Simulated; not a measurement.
# The stack of 1T-ZrSeTe under silicene, shifted by two thirds of the diagonal between two gates, part 2 of 3

Aim: screening and gap of the neutral stack of 1T-ZrSeTe under silicene, shifted by two thirds of the diagonal between oppositely charged gates.

Plane-wave DFT, PBE-D3(BJ), built-in PAW.

So far. Step 2 (Relaxing the slab): The lattice constant a goes from 3.877 to 3.825 Å.

### Step 3. Gated layer, displacement field 0, start network

The slab is cut off from its images along the normal. Two sheets of opposite charge stand for the gates, so the stack stays neutral in a displacement field; barriers ahead of the sheets keep electrons from leaking to them. The uncharged case sets the zero.

The cell differs from the one that the last finished run ended in (c 45.222 → 44.144 Å).

File input.yaml:

```yaml
crystal:
  lattice:
    - [3.8245004779, 0.0, 0.0]
    - [-1.912250239, 3.3121145706, 0.0]
    - [0.0, 0.0, 44.1438913165]
  atoms:
    - { symbol: Te, position: [0.6666666667, 0.3333333333, 0.4202166924] }
    - { symbol: Zr, position: [0.0, 0.0, 0.4629254979] }
    - { symbol: Se, position: [0.3333333333, 0.6666666667, 0.497620454] }
    - { symbol: Si, position: [0.3333333333, 0.6666666667, 0.5667690027] }
    - { symbol: Si, position: [0.0, 0.0, 0.5797833076] }
  periodic: [true, true, false]
  symmetry: { detect: true }
kpoints:
  mp_grid: { grid: [42, 42, 1] }
  band_path:
    path: [[0, 0, 0], [0.5, 0, 0], [0.33333333, 0.33333333, 0], [0, 0, 0]]
    npoints: 16
hamiltonian:
  xc: pbe
  dispersion: d3bj
scf:
  occupations: { method: fermi_dirac, width: 0.02585 }
  convergence: { dr2_threshold: 1.0e-10 }
output:
  forces: true
  eigenvalues: true
  dos: { projected: true, e_range: [-3, 3], de: 0.01 }
  write_potential: true
  write_density: true
  volumetric_format: npy
  elf: true
external_charges:
  - { charge: 0, barrier: 10, axis: 3, height: 28.594, sigma: 0.25 }
  - { charge: 0, barrier: 10, axis: 3, height: 15.55, sigma: 0.25 }
```

Started as:

```sh
> dft run input.yaml --threads 4 --pin off --max-ram 12288MiB --backend cpu --events-out ev --progress --plain --runs-dir out
```

Numbers of over 12 decimals in the logs are rounded to 6 here.

What it wrote:

```text
[...]
Crystal: 5 atoms, lattice volume = 559.179 Å³
Basis set: ecut = 420 eV, 10887 PW (Γ), exchange–correlation on 54×54×600 points (8 copies of the dense FFT grid, shifted against one another)
Bands: 32, of which v1, the nominal top of the filled ones, is band 26 counted from 1 (25 counted from 0)
Symmetry: 6 space group operations
[...]
k-points: 169 of 1764 (time reversal used)
[...]
SCF iter   1: F=—  HF=-17908.178325 eV  |F-HF|=—  |Δ(HF+E_count)|=         —  Δρ=1.84e-3  dr2=5.96e-1  ethr=1.77e-3  ⟨swp⟩=15.1  Hψ=39062  notcnv=0  defer=22
[...]
SCF iter  11: F=-17908.140836 eV  HF=-17908.140836 eV  |F-HF|=1.33e-9  |Δ(HF+E_count)|=   4.83e-9  Δρ=8.74e-8  dr2=8.58e-11  ethr=1.00e-12  ⟨swp⟩=23.7  Hψ=48067  notcnv=0
SCF 1 converged in 11 iterations: F = -17908.140836 eV  dr2 = 8.58e-11
[...]
NSCF: frozen V_eff on 49 k-points
WARN: The output density's exchange-correlation potential varies sharply where the density is thin. Do not read a vacuum level from v_tot or v_xc, or from such a field of the output density. On a cell that repeats whose density bears no net charge and no dipole along the vacuum's axis use v_es (v_loc + v_h of the components); under efield.dipole_correction with no amplitude use v_es + v_field, which holds any externa [...]
SCF converged after 11 iterations
Free energy (F): -17908.140836 eV
[...]
Internal energy: -17908.137314 eV  (E = F + TS)
E sigma→0 (E₀):  -17908.139075 eV
Entropy (-TS):   -0.003522 eV (-0.704 meV/atom)
Fermi energy:    -4.776319 eV
[...]
--- Forces (eV/Å), atoms and charges each counted from 1 ---
  atom   1  Te    -0.00000000     0.00000000     0.04886251
  atom   2  Zr    -0.00000000    -0.00000000     0.00796589
  atom   3  Se    -0.00000000    -0.00000000     0.00124129
  atom   4  Si    -0.00000000     0.00000000    -0.01392731
  atom   5  Si    -0.00000000    -0.00000000    -0.04229172
  external charge   1     0.00000000     0.00000000     0.05536289
  external charge   2     0.00000000     0.00000000    -0.05721076
  max |Σ_I F_I| component, the external charges' with the atoms': 2.79e-6 eV/Å
--- Band table (eV; the first three rows and the last of 169) ---
  k-point 0: bands = [... 22 lower, -5.4775, -5.4775, -4.4843, -4.4843, -4.0091, -4.0091, -3.7620, -2.2235, ... 2 higher]
  k-point 1: bands = [... 22 lower, -5.5378, -5.4910, -4.5807, -4.5342, -3.9760, -3.9578, -3.7332, -2.1730, ... 2 higher]
  k-point 2: bands = [... 22 lower, -5.7051, -5.5302, -4.7961, -4.6458, -3.9482, -3.8424, -3.6465, -2.0457, ... 2 higher]
  k-point 168: bands = [... 22 lower, -7.8480, -7.3481, -6.9990, -4.5027, -4.2178, -3.1509, -3.0077, -2.7269, ... 2 higher]
```

Run time: 2.2 min. Hardware: 4 threads of Intel Xeon Platinum 8259CL at 2.50GHz (Skylake/Cascade Lake), shared host; peak memory 2.5 GiB.

Numbers from this step:

```
energy at zero smearing                                                             : -17908.1391 eV
potential beyond the upper barrier and gate, less the barrier, from the Fermi level : 4.853 eV
```

Running mean over a fixed 2.5 Å (it still follows the layers) of the planar mean; beyond a gate it holds the 10 eV model barrier. The electron's electrostatic potential energy less the Fermi level by z:

| z (Å) | electron's electrostatic potential energy less the Fermi level (eV) |
| --- | --- |
| 4 | 14.7 |
| 5 | 14.7 |
| 6 | 14.7 |
| 7 | 14.7 |
| 8 | 14.7 |
| 9 | 14.7 |
| 10 | 14.7 |
| 11 | 14.7 |
| 12 | 14.7 |
| 13 | 14.7 |
| 14 | 14.6 |
| 15 | 11.9 |
| 16 | 7.73 |
| 17 | 2.83 |
| 18 | 0.501 |
| 19 | -3.18 |
| 20 | -7.10 |
| 21 | -7.41 |
| 22 | -2.93 |
| 23 | 0.813 |
| 24 | -1.35 |
| 25 | -6.21 |
| 26 | -4.80 |
| 27 | 1.90 |
| 28 | 7.25 |
| 29 | 11.5 |
| 30 | 14.7 |
| 31 | 14.9 |
| 32 | 14.9 |
| 33 | 14.9 |
| 34 | 14.9 |
| 35 | 14.9 |
| 36 | 14.9 |
| 37 | 14.9 |
| 38 | 14.9 |
| 39 | 14.9 |
| 40 | 14.9 |

The density of states has structure finer than the step of the table below, so its rows give means over 0.1 eV, whole bins alone (the curve runs from -3 to 1.99 eV). Peaks (eV: height): -2.80: 8.69, -2.68: 13.4, -2.59: 7.90, -2.01: 14.7, -1.18: 5.87, -1.12: 7.19, 1.39: 9.93.

The density of states by energy, zero at the Fermi level; means over each step:

energy (eV), density of states (states/eV a cell) and a bar:
```
     -2.9        4.7 ################
     -2.8        6.5 #######################
     -2.7        7.7 ############################
     -2.6        5.3 ##################
     -2.5        2.2 #######
     -2.4        2.0 ######
     -2.3        2.1 ######
     -2.2        3.8 #############
     -2.1        4.8 ################
     -2.0        8.4 ##############################
     -1.9        6.3 ######################
     -1.8        3.5 ############
     -1.7        2.1 #######
     -1.6        2.1 ######
     -1.5        2.1 #######
     -1.4        2.2 #######
     -1.3        2.7 #########
     -1.2        3.5 ############
     -1.1        5.7 ####################
     -1.0        5.1 ##################
     -0.9        3.3 ###########
     -0.8        2.5 ########
     -0.7        2.1 ######
     -0.6        2.0 ######
     -0.5        1.8 #####
     -0.4        1.5 ####
     -0.3        1.2 ###
     -0.2        1.0 ##
     -0.1        1.5 ####
      0.0        1.6 ####
      0.1        1.6 #####
      0.2        1.6 #####
      0.3        1.4 ####
      0.4        1.5 ####
      0.5        1.8 #####
      0.6        2.4 ########
      0.7        2.9 ##########
      0.8        3.9 #############
      0.9        1.7 #####
      1.0        0.7 #
      1.1        0.4 
      1.2        0.5 #
      1.3        2.2 #######
      1.4        7.2 ##########################
      1.5        4.2 ##############
      1.6        3.4 ###########
      1.7        3.0 ##########
      1.8        3.1 ##########
      1.9        2.3 #######
```

Projected DOS per atom over height of the atomic layer and energy from the Fermi level. Layers: Te Zr Se Si Si from below.

Ten even steps from '0' (0.05 states/eV) to '9' (2.96 states/eV), each cell a mean:
```
04011
14011
28122
01000
02000
07000
03000
02000
02001
00001
00001
11011
21012
62223
31111
20011
30111
92332
31022
21011
35711
23711
```
Columns: height of the atomic layer (Å) from 18.6 to 25.6 (not evenly spaced); rows upwards: energy from the Fermi level (eV) from -2.98 to 1.97.

The electronic bands at the labelled points (eV, zero at the Fermi level):

| point | band 23 | band 24 | band 25 | band 26 | band 27 | band 28 | band 29 | band 30 |
| --- | --- | --- | --- | --- | --- | --- | --- | --- |
| Γ | -0.70 | -0.70 | 0.29 | 0.29 | 0.77 | 0.77 | 1.01 | 2.55 |
| halfway | -2.02 | -1.57 | -1.11 | -0.78 | 0.33 | 1.81 | 1.89 | 2.17 |
| M | -2.12 | -2.02 | -0.96 | -0.57 | -0.16 | 1.31 | 1.58 | 2.26 |
| halfway | -2.81 | -2.29 | -1.93 | -0.22 | 0.46 | 1.35 | 2.23 | 2.34 |
| K | -3.07 | -2.57 | -2.22 | 0.27 | 0.56 | 1.63 | 1.77 | 2.05 |
| halfway | -2.29 | -1.93 | -1.43 | -1.10 | 0.81 | 1.39 | 2.24 | 2.99 |
| Γ | -0.70 | -0.70 | 0.29 | 0.29 | 0.77 | 0.77 | 1.01 | 2.55 |

Electrostatic potential energy in the ca plane at fractional y = 0.667, with atoms of Se and Si within 0.2 Å of it. With pseudopotentials it is smooth inside the atoms' cores, unlike the true potential.

Values in eV, 6 rows by 16 columns, each cell a mean:
```
 10  10  10  10   3  -1  -5 -11  -9 -12  -4  -1  -1  -4  -7  -2
 10  10  10  10   3   0  -5  -9  -8 -10  -4  -1  -1  -4  -6  -1
 10  10  10  10   3   0  -2  -3  -4  -7 -17  -8  -3 -16 -10  -1
 10  10  10  10   3   0  -1  -1  -2 -10 -17 -16  -8 -28 -20  -1
 10  10  10  10   3   0  -1  -1  -2  -9 -20 -15  -6 -27 -18  -1
 10  10  10  10   3   0  -2  -4  -5  -7 -12  -5  -2 -10  -7  -1
```
Columns run along c (16.0 Å, from fractional 0.26 to 0.62 of the cell; values clipped at the 3rd and 97th percentile), rows up along a (3.8 Å). Atoms in or near the plane, at fractional coordinates: Se at (0.50, 0.33), Si at (0.57, 0.33).

ELF in the ca plane at fractional y = 0.667, with atoms of Se and Si within 0.2 Å of it. It is the smooth field of the valence electrons, not physical close to the nuclei.

Ten even steps from '0' (0.00) to '9' (0.83), each cell a mean:
```
00000000024788778632112343200135777776421000
00000000135788778632210111000024566676421000
00000000024677777631112454210146788776421000
00000000012456677521137898731268999875310000
00000000000123344321379999962489889863200000
00000000000000111112588657984586445643100000
00000000000000000113688415985685533542100000
00000000000000111112588768984587546653100000
00000000000123444321368999962489999864210000
00000000012467777521126888731268999875310000
```
Columns run along c (16.0 Å, from fractional 0.30 to 0.66 of the cell), rows up along a (3.8 Å). Atoms in or near the plane, at fractional coordinates: Se at (0.50, 0.33), Si at (0.57, 0.33).

Valence density in the ca plane at fractional y = 0.667, with atoms of Se and Si within 0.2 Å of it. It is the smooth field of the valence electrons, not physical close to the nuclei.

Values in e/Å³, 6 rows by 16 columns, each cell a mean:
```
 0  0  0  0  0  0  0  0  0  0  0  0  0  0  0  0
 0  0  0  0  0  0  0  0  0  0  0  0  0  0  0  0
 0  0  0  0  0  0  0  0  1  1  0  0  0  0  0  0
 0  0  0  0  0  0  0  0 11  6  0  0  0  0  0  0
 0  0  0  0  0  0  0  0  6  3  0  0  0  0  0  0
 0  0  0  0  0  0  0  0  0  0  0  0  0  0  0  0
```
Columns run along c (16.0 Å, from fractional 0.30 to 0.66 of the cell), rows up along a (3.8 Å). Atoms in or near the plane, at fractional coordinates: Se at (0.50, 0.33), Si at (0.57, 0.33).

There is no gap.

### Step 4. Gated layer, displacement field 1.81 V/nm

Edit input.yaml of step 3 so:

```diff
@@ -27,3 +27,2 @@
   eigenvalues: true
-  dos: { projected: true, e_range: [-3, 3], de: 0.01 }
   write_potential: true
@@ -31,5 +30,6 @@
   volumetric_format: npy
-  elf: true
 external_charges:
   - { charge: 0, barrier: 10, axis: 3, height: 28.594, sigma: 0.25 }
+  - { charge: -0.012667, axis: 3, height: 30.094, sigma: 0.42 }
   - { charge: 0, barrier: 10, axis: 3, height: 15.55, sigma: 0.25 }
+  - { charge: 0.012667, axis: 3, height: 14.05, sigma: 0.42 }
```

What it wrote:

```text
[...]
Crystal: 5 atoms, lattice volume = 559.179 Å³
Basis set: ecut = 420 eV, 10887 PW (Γ), exchange–correlation on 54×54×600 points (8 copies of the dense FFT grid, shifted against one another)
Bands: 32, of which v1, the nominal top of the filled ones, is band 26 counted from 1 (25 counted from 0)
Symmetry: 6 space group operations
[...]
k-points: 169 of 1764 (time reversal used)
[...]
SCF iter   1: F=—  HF=-17908.730413 eV  |F-HF|=—  |Δ(HF+E_count)|=         —  Δρ=1.66e-2  dr2=2.25e0  ethr=3.10e-3  ⟨swp⟩=14.9  Hψ=40357  notcnv=0
[...]
SCF iter  12: F=-17908.131903 eV  HF=-17908.131903 eV  |F-HF|=3.93e-10  |Δ(HF+E_count)|=   5.61e-9  Δρ=4.65e-8  dr2=9.57e-11  ethr=1.00e-12  ⟨swp⟩=26.2  Hψ=48813  notcnv=0
SCF 1 converged in 12 iterations: F = -17908.131903 eV  dr2 = 9.57e-11
[...]
SCF converged after 12 iterations
Free energy (F): -17908.131903 eV
[...]
Internal energy: -17908.128273 eV  (E = F + TS)
E sigma→0 (E₀):  -17908.130088 eV
Entropy (-TS):   -0.003630 eV (-0.726 meV/atom)
Fermi energy:    -4.764683 eV
[...]
--- Forces (eV/Å), atoms and charges each counted from 1 ---
  atom   1  Te    -0.00000000     0.00000000     0.05043485
  atom   2  Zr    -0.00000000    -0.00000000     0.01418353
  atom   3  Se    -0.00000000    -0.00000000    -0.00756544
  atom   4  Si     0.00000000     0.00000000    -0.00545274
  atom   5  Si     0.00000000    -0.00000000    -0.04213245
  external charge   1     0.00000000     0.00000000     0.05158288
  external charge   2     0.00000000     0.00000000    -0.00114724
  external charge   3     0.00000000     0.00000000    -0.06104553
  external charge   4     0.00000000     0.00000000     0.00114458
  max |Σ_I F_I| component, the external charges' with the atoms': 2.45e-6 eV/Å
--- Band table (eV; the first three rows and the last of 169) ---
  k-point 0: bands = [... 22 lower, -5.4605, -5.4605, -4.4859, -4.4859, -4.0056, -4.0056, -3.7567, -2.2046, ... 2 higher]
  k-point 1: bands = [... 22 lower, -5.5207, -5.4739, -4.5818, -4.5354, -3.9728, -3.9548, -3.7281, -2.1540, ... 2 higher]
  k-point 2: bands = [... 22 lower, -5.6879, -5.5132, -4.7970, -4.6465, -3.9448, -3.8399, -3.6421, -2.0267, ... 2 higher]
  k-point 168: bands = [... 22 lower, -7.8433, -7.3518, -7.0156, -4.4714, -4.1980, -3.1469, -3.0090, -2.7285, ... 2 higher]
```

It took 2.4 min on 4 threads; peak memory 2.5 GiB; 9.5 min of CPU time.

This step gave:

```yaml
energy_at_zero_smearing: -17908.1301 eV
potential_beyond_the_upper_barrier_and_gate_less_the_barrier_from_the_fermi_level: 5.436 eV
```

The electronic bands at the labelled points (eV, zero at the Fermi level):

| point | band 23 | band 24 | band 25 | band 26 | band 27 | band 28 | band 29 | band 30 |
| --- | --- | --- | --- | --- | --- | --- | --- | --- |
| Γ | -0.70 | -0.70 | 0.28 | 0.28 | 0.76 | 0.76 | 1.01 | 2.56 |
| halfway | -2.02 | -1.56 | -1.12 | -0.79 | 0.33 | 1.80 | 1.88 | 2.18 |
| M | -2.12 | -2.04 | -0.97 | -0.56 | -0.16 | 1.33 | 1.59 | 2.25 |
| halfway | -2.82 | -2.31 | -1.96 | -0.21 | 0.46 | 1.35 | 2.23 | 2.33 |
| K | -3.08 | -2.59 | -2.25 | 0.29 | 0.57 | 1.62 | 1.76 | 2.04 |
| halfway | -2.29 | -1.94 | -1.44 | -1.11 | 0.80 | 1.38 | 2.23 | 2.99 |
| Γ | -0.70 | -0.70 | 0.28 | 0.28 | 0.76 | 0.76 | 1.01 | 2.56 |

Force by atom:

| atom | x (eV/Å) | y (eV/Å) | z (eV/Å) | size |
| --- | --- | --- | --- | --- |
| Te1 | 0.0000 | 0.0000 | 0.0504 | 0.0504 |
| Zr2 | 0.0000 | 0.0000 | 0.0142 | 0.0142 |
| Se3 | 0.0000 | 0.0000 | -0.0076 | 0.0076 |
| Si4 | 0.0000 | 0.0000 | -0.0055 | 0.0055 |
| Si5 | 0.0000 | 0.0000 | -0.0421 | 0.0421 |

There is no gap.

Of the bands kept, 3 cross the Fermi level on this path.

### Step 5. Gated layer, displacement field -1.81 V/nm

Edit input.yaml of step 4 so:

```diff
@@ -32,4 +32,4 @@
   - { charge: 0, barrier: 10, axis: 3, height: 28.594, sigma: 0.25 }
-  - { charge: -0.012667, axis: 3, height: 30.094, sigma: 0.42 }
+  - { charge: 0.012667, axis: 3, height: 30.094, sigma: 0.42 }
   - { charge: 0, barrier: 10, axis: 3, height: 15.55, sigma: 0.25 }
-  - { charge: 0.012667, axis: 3, height: 14.05, sigma: 0.42 }
+  - { charge: -0.012667, axis: 3, height: 14.05, sigma: 0.42 }
```

What it wrote:

```text
[...]
Crystal: 5 atoms, lattice volume = 559.179 Å³
Basis set: ecut = 420 eV, 10887 PW (Γ), exchange–correlation on 54×54×600 points (8 copies of the dense FFT grid, shifted against one another)
Bands: 32, of which v1, the nominal top of the filled ones, is band 26 counted from 1 (25 counted from 0)
Symmetry: 6 space group operations
[...]
k-points: 169 of 1764 (time reversal used)
[...]
--- Band table (eV; the first three rows and the last of 169) ---
  k-point 0: bands = [... 22 lower, -5.4982, -5.4982, -4.4853, -4.4853, -4.0150, -4.0150, -3.7700, -2.2461, ... 2 higher]
  k-point 1: bands = [... 22 lower, -5.5585, -5.5116, -4.5820, -4.5355, -3.9817, -3.9633, -3.7410, -2.1955, ... 2 higher]
  k-point 2: bands = [... 22 lower, -5.7258, -5.5509, -4.7976, -4.6476, -3.9541, -3.8474, -3.6536, -2.0683, ... 2 higher]
  k-point 168: bands = [... 22 lower, -7.8553, -7.3467, -6.9849, -4.5374, -4.2409, -3.1574, -3.0090, -2.7280, ... 2 higher]
[key lines of the parts left out:]
SCF converged after 12 iterations
Free energy (F): -17908.135805 eV
Fermi energy:    -4.790608 eV
```

The job ended after 2.3 min (4 threads; peak memory 2.5 GiB).

The electronic bands at the labelled points (eV, zero at the Fermi level):

| point | band 23 | band 24 | band 25 | band 26 | band 27 | band 28 | band 29 | band 30 |
| --- | --- | --- | --- | --- | --- | --- | --- | --- |
| Γ | -0.71 | -0.71 | 0.31 | 0.31 | 0.78 | 0.78 | 1.02 | 2.54 |
| halfway | -2.02 | -1.57 | -1.10 | -0.77 | 0.34 | 1.83 | 1.90 | 2.17 |
| M | -2.13 | -1.99 | -0.94 | -0.58 | -0.16 | 1.30 | 1.57 | 2.27 |
| halfway | -2.80 | -2.28 | -1.91 | -0.24 | 0.46 | 1.34 | 2.24 | 2.35 |
| K | -3.06 | -2.56 | -2.19 | 0.25 | 0.55 | 1.63 | 1.78 | 2.06 |
| halfway | -2.30 | -1.92 | -1.43 | -1.09 | 0.82 | 1.40 | 2.25 | 2.99 |
| Γ | -0.71 | -0.71 | 0.31 | 0.31 | 0.78 | 0.78 | 1.02 | 2.54 |

There is no gap.

Of the bands kept, 3 cross the Fermi level on this path.

### Step 6. Gated layer, displacement field 3.62 V/nm

Edit input.yaml of step 5 so:

```diff
@@ -32,4 +32,4 @@
   - { charge: 0, barrier: 10, axis: 3, height: 28.594, sigma: 0.25 }
-  - { charge: 0.012667, axis: 3, height: 30.094, sigma: 0.42 }
+  - { charge: -0.025334, axis: 3, height: 30.094, sigma: 0.42 }
   - { charge: 0, barrier: 10, axis: 3, height: 15.55, sigma: 0.25 }
-  - { charge: -0.012667, axis: 3, height: 14.05, sigma: 0.42 }
+  - { charge: 0.025334, axis: 3, height: 14.05, sigma: 0.42 }
```

What it wrote:

```text
[...]
Crystal: 5 atoms, lattice volume = 559.179 Å³
Basis set: ecut = 420 eV, 10887 PW (Γ), exchange–correlation on 54×54×600 points (8 copies of the dense FFT grid, shifted against one another)
Bands: 32, of which v1, the nominal top of the filled ones, is band 26 counted from 1 (25 counted from 0)
Symmetry: 6 space group operations
[...]
k-points: 169 of 1764 (time reversal used)
[...]
--- Band table (eV; the first three rows and the last of 169) ---
  k-point 0: bands = [... 22 lower, -5.4466, -5.4466, -4.4903, -4.4903, -4.0050, -4.0050, -3.7544, -2.1888, ... 2 higher]
  k-point 1: bands = [... 22 lower, -5.5068, -5.4600, -4.5859, -4.5395, -3.9724, -3.9546, -3.7261, -2.1382, ... 2 higher]
  k-point 2: bands = [... 22 lower, -5.6738, -5.4992, -4.8008, -4.6502, -3.9443, -3.8402, -3.6407, -2.0108, ... 2 higher]
  k-point 168: bands = [... 22 lower, -7.8415, -7.3584, -7.0351, -4.4431, -4.1815, -3.1457, -3.0131, -2.7330, ... 2 higher]
[key lines of the parts left out:]
SCF converged after 12 iterations
Free energy (F): -17908.109010 eV
Fermi energy:    -4.756123 eV
```

Run time: 2.4 min. Hardware: 4 threads; peak memory 2.5 GiB; 9.5 min of CPU time.

There is no gap.

(Continued in part 3 of 3.)

[Logs are printed without paths, hosts, clocks, repeated set-up lines and the standing remarks that a program may print on its own settings, such as how far it seeks lower states.]

[Hosts, paths, dates, database ids (printed as entryN), source tags and the programs' standing remarks are cut or masked in the printed files.]

[Maps of the electrostatic potential energy from the program leave out the sawtooth potential of an applied field or a dipole correction, so their vacuum need not be flat; planar profiles and work functions include it.]
